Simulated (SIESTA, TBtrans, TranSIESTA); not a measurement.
# Green-function transport: 5 atomic layers of ZnSe(001), Se-terminated, between Al(100) leads

Which level of theory is enough for the transmission of 5 atomic layers of ZnSe(001), Se-terminated, between Al(100) leads? The current runs along the third cell vector; the first and last atoms are layers of the leads.

Program: SIESTA 5.4.2, TranSIESTA 5.4.2 and TBtrans 5.4.2. Level of theory: PBE, numerical atomic orbitals (DZP), PseudoDojo norm-conserving files converted to PSML; other levels are named step by step, in the first sound run; inputs show where later runs differ. Results are calculated unless marked as measured.

### Step 1. The starting structure

The cell holds 31 atoms: 26 Al, 3 Se and 2 Zn. Cell: a = 4.040 Å, b = 4.040 Å, c = 32.916 Å, α = 90.0°, β = 90.0°, γ = 90.0°. Regions: left electrode layer, 8 atoms (8 Al); scattering region, 15 atoms (10 Al, 3 Se and 2 Zn); right electrode layer, 8 atoms (8 Al). The structure's axis is c.

Structure file:

```xyz
31
Lattice="4.0400 0.0000 0.0000 0.0000 4.0400 0.0000 0.0000 0.0000 32.9158" Properties=species:S:1:pos:R:3 pbc="T T T"
Al    0.0000    0.0000    1.0100
Al    2.0200    2.0200    1.0100
Al    2.0200    0.0000    3.0300
Al    0.0000    2.0200    3.0300
Al    0.0000    0.0000    5.0500
Al    2.0200    2.0200    5.0500
Al    2.0200    0.0000    7.0700
Al    0.0000    2.0200    7.0700
Al    0.0000    0.0000    9.0900
Al    2.0200    2.0200    9.0900
Al    2.0200    0.0000   11.1100
Al    0.0000    2.0200   11.1100
Se    0.0000    0.0000   12.5659
Zn    2.0200    0.0000   14.0069
Se    2.0200    2.0200   15.4479
Zn    0.0000    2.0200   16.8889
Se    0.0000    0.0000   18.3298
Al    2.0200    0.0000   19.7858
Al    0.0000    2.0200   19.7858
Al    0.0000    0.0000   21.8058
Al    2.0200    2.0200   21.8058
Al    2.0200    0.0000   23.8258
Al    0.0000    2.0200   23.8258
Al    0.0000    0.0000   25.8458
Al    2.0200    2.0200   25.8458
Al    2.0200    0.0000   27.8658
Al    0.0000    2.0200   27.8658
Al    0.0000    0.0000   29.8858
Al    2.0200    2.0200   29.8858
Al    2.0200    0.0000   31.9058
Al    0.0000    2.0200   31.9058
```

### Step 2. The electrode

The half-infinite leads enter through self-energies, which come from the Hamiltonian of one bulk principal layer. This run also gives the lead's Fermi level, to which the junction is matched.

ELEC.fdf

```
SystemLabel ELEC
NumberOfAtoms 8
NumberOfSpecies 3
%block ChemicalSpeciesLabel
  1 13 Al
  2 34 Se
  3 30 Zn
%endblock ChemicalSpeciesLabel
LatticeConstant 1.0 Ang
%block LatticeVectors
  4.040000 0.000000 0.000000
  0.000000 4.040000 0.000000
  0.000000 0.000000 8.080000
%endblock LatticeVectors
AtomicCoordinatesFormat Ang
%block AtomicCoordinatesAndAtomicSpecies
  0.000000 0.000000 1.010000 1
  2.020000 2.020000 1.010000 1
  2.020000 0.000000 3.030000 1
  0.000000 2.020000 3.030000 1
  0.000000 0.000000 5.050000 1
  2.020000 2.020000 5.050000 1
  2.020000 0.000000 7.070000 1
  0.000000 2.020000 7.070000 1
%endblock AtomicCoordinatesAndAtomicSpecies
XC.Functional GGA
XC.Authors PBE
PAO.BasisSize DZP
PAO.EnergyShift 0.01 Ry
PAO.SplitNorm 0.15
Mesh.Cutoff 300 Ry
ElectronicTemperature 300 K
Spin non-polarized
MaxSCFIterations 200
SCF.MustConverge true
SCF.DM.Tolerance 0.0001
SCF.H.Tolerance 0.001 eV
SCF.Mixer.Method Pulay
SCF.Mixer.Weight 0.05
SCF.Mixer.History 10
WriteMullikenPop 1
%block kgrid.MonkhorstPack
  6 0 0 0.0
  0 6 0 0.0
  0 0 12 0.0
%endblock kgrid.MonkhorstPack
Diag.ParallelOverK true
TS.HS.Save true
TS.DE.Save true
```

On the command line:

```
> OMP_NUM_THREADS=1 mpirun -n 4 siesta ELEC.fdf > dzp.lead.out
```

The log of the run:

```text
[set-up: chosen lines alone; mixer, timer, moment and ruler lines and repeats of a warning are left out throughout]
                           *  WELCOME TO SIESTA  *
reinit: Reading from file ELEC.fdf
reinit: System Label: ELEC
Semicore shell(s) with 10 electrons included in the valence for Se
Semicore shell(s) with  8 electrons included in the valence for Zn
%block PAO.Basis                 # Define Basis set
# WARNING: This information might be incomplete!
Al                    2                    # Species label, number of l-shells
 n=3   0   2                         # n, l, Nzeta
   6.130      4.449
   1.000      1.000
 n=3   1   2 P   1                   # n, l, Nzeta, Polarization, NzetaPol
   7.969      5.883
   1.000      1.000
Se                    4                    # Species label, number of l-shells
 n=4   0   2                         # n, l, Nzeta
   4.566      3.195
   1.000      1.000
 n=4   1   2                         # n, l, Nzeta
   5.831      4.139
   1.000      1.000
 n=3   2   1                         # n, l, Nzeta
   2.360
   1.000
 n=4   2   1                         # n, l, Nzeta
   5.831
   1.000
Zn                    5                    # Species label, number of l-shells
 n=3   0   1                         # n, l, Nzeta
   2.063
   1.000
 n=4   0   2                         # n, l, Nzeta
   5.524      3.917
   1.000      1.000
 n=3   1   1                         # n, l, Nzeta
   2.281
   1.000
 n=4   1   1                         # n, l, Nzeta
   5.524
   1.000
 n=3   2   2                         # n, l, Nzeta
   3.525      2.132
   1.000      1.000
%endblock PAO.Basis
siesta: System type = bulk
initatomlists: Number of atoms, orbitals, and projectors:      8   104   144
redata: Spin configuration                          = none
redata: Mesh Cutoff                                 =   300.0000 Ry
redata: Max. number of SCF Iter                     =      200
Total number of electrons:    24.000000
siesta: k-grid: Number of k-points = 240
Attempting to read DM from file... Failed...
InitMesh: MESH = 48 x 48 x 90 = 207360
InitMesh: Mesh cutoff (required, used) =   300.000   342.897 Ry
[...]
iscf     Eharris(eV)        E_KS(eV)     FreeEng(eV)     dDmax    Ef(eV) dHmax(eV)
   scf:    1     -481.147680     -503.928052     -503.934870  1.649120 -4.636061  0.067305
   scf:    2     -503.929862     -503.928957     -503.935761  0.001825 -4.638012  0.063759
   scf:    3     -503.944766     -503.937047     -503.943598  0.031356 -4.674405  0.000718
   scf:    4     -503.937047     -503.937047     -503.943599  0.000088 -4.674421  0.000393
SCF Convergence by DM+H criterion
max |DM_out - DM_in|         :     0.0000877508
max |H_out - H_in|      (eV) :     0.0003925654
SCF cycle converged after 4 iterations
[...]
siesta: E_KS(eV) =             -503.9370
[...]
Max    0.000103    constrained
[...]
siesta: Final energy (eV):
siesta:  Band Struct. =    -218.885839
siesta:       Kinetic =     184.733622
siesta:       Hartree =       0.758902
siesta:         Edftu =       0.000000
siesta:       Eso     =       0.000000
siesta:    Ext. field =       0.000000
siesta:         Exch. =    -201.165677
siesta:         Corr. =     -34.619738
siesta:     Bulk bias =       0.000000
siesta:   Exch.-corr. =    -235.785414
siesta:  Ion-electron =    -168.998655
siesta:       Ion-ion =    -284.645500
siesta:       Ekinion =       0.000000
siesta: D3 dispersion =       0.000000
siesta:         Total =    -503.937047
siesta:         Fermi =      -4.674421
[...]
WARNING: BASIS_ENTHALPY and BASIS_HARRIS_ENTHALPY files are deprecated. They will be removed in future releases.
[...]
Mulliken Atomic Populations:
Atom #   charge [q] valence [e]  Species
     1     0.000000    3.000000  Al
     2     0.000000    3.000000  Al
     3     0.000000    3.000000  Al
     4    -0.000000    3.000000  Al
     5     0.000000    3.000000  Al
     6    -0.000000    3.000000  Al
     7    -0.000000    3.000000  Al
     8    -0.000000    3.000000  Al
--------------------
 Total    -0.000000
[...]
Job completed
Job completed
```

It took 21 s on 4 MPI ranks of Arm Neoverse V1, shared host; peak memory 1 GiB.

Numbers from this step:

```yaml
free_energy: -503.9436 eV
fermi_energy: -4.674 eV
orbitals: 104
largest_coupling_past_the_next_principal_layer: 0 eV
```

SIESTA lists orbital radii in bohr. The longest on the lead's atoms, 7.97 bohr, is 4.22 Å, so two such orbitals overlap up to 8.43 Å; the nearest atoms of layers two apart are 10.30 Å apart. The projectors of the pseudopotentials let the Hamiltonian reach a little farther than the overlap.

A principal layer may touch only the next one. The stored Hamiltonian has no element past the next layer.

(Continued in part 2 of 5.)

[Logs are printed without paths, hosts, clocks, repeated set-up lines and the standing remarks that a program may print on its own settings, such as how far it seeks lower states.]

[Hosts, paths, dates, database ids (printed as entryN), source tags and the programs' standing remarks are cut or masked in the printed files.]

[The hand estimate by Mott's formula is printed only where it lies within 25 % of the full integral.]
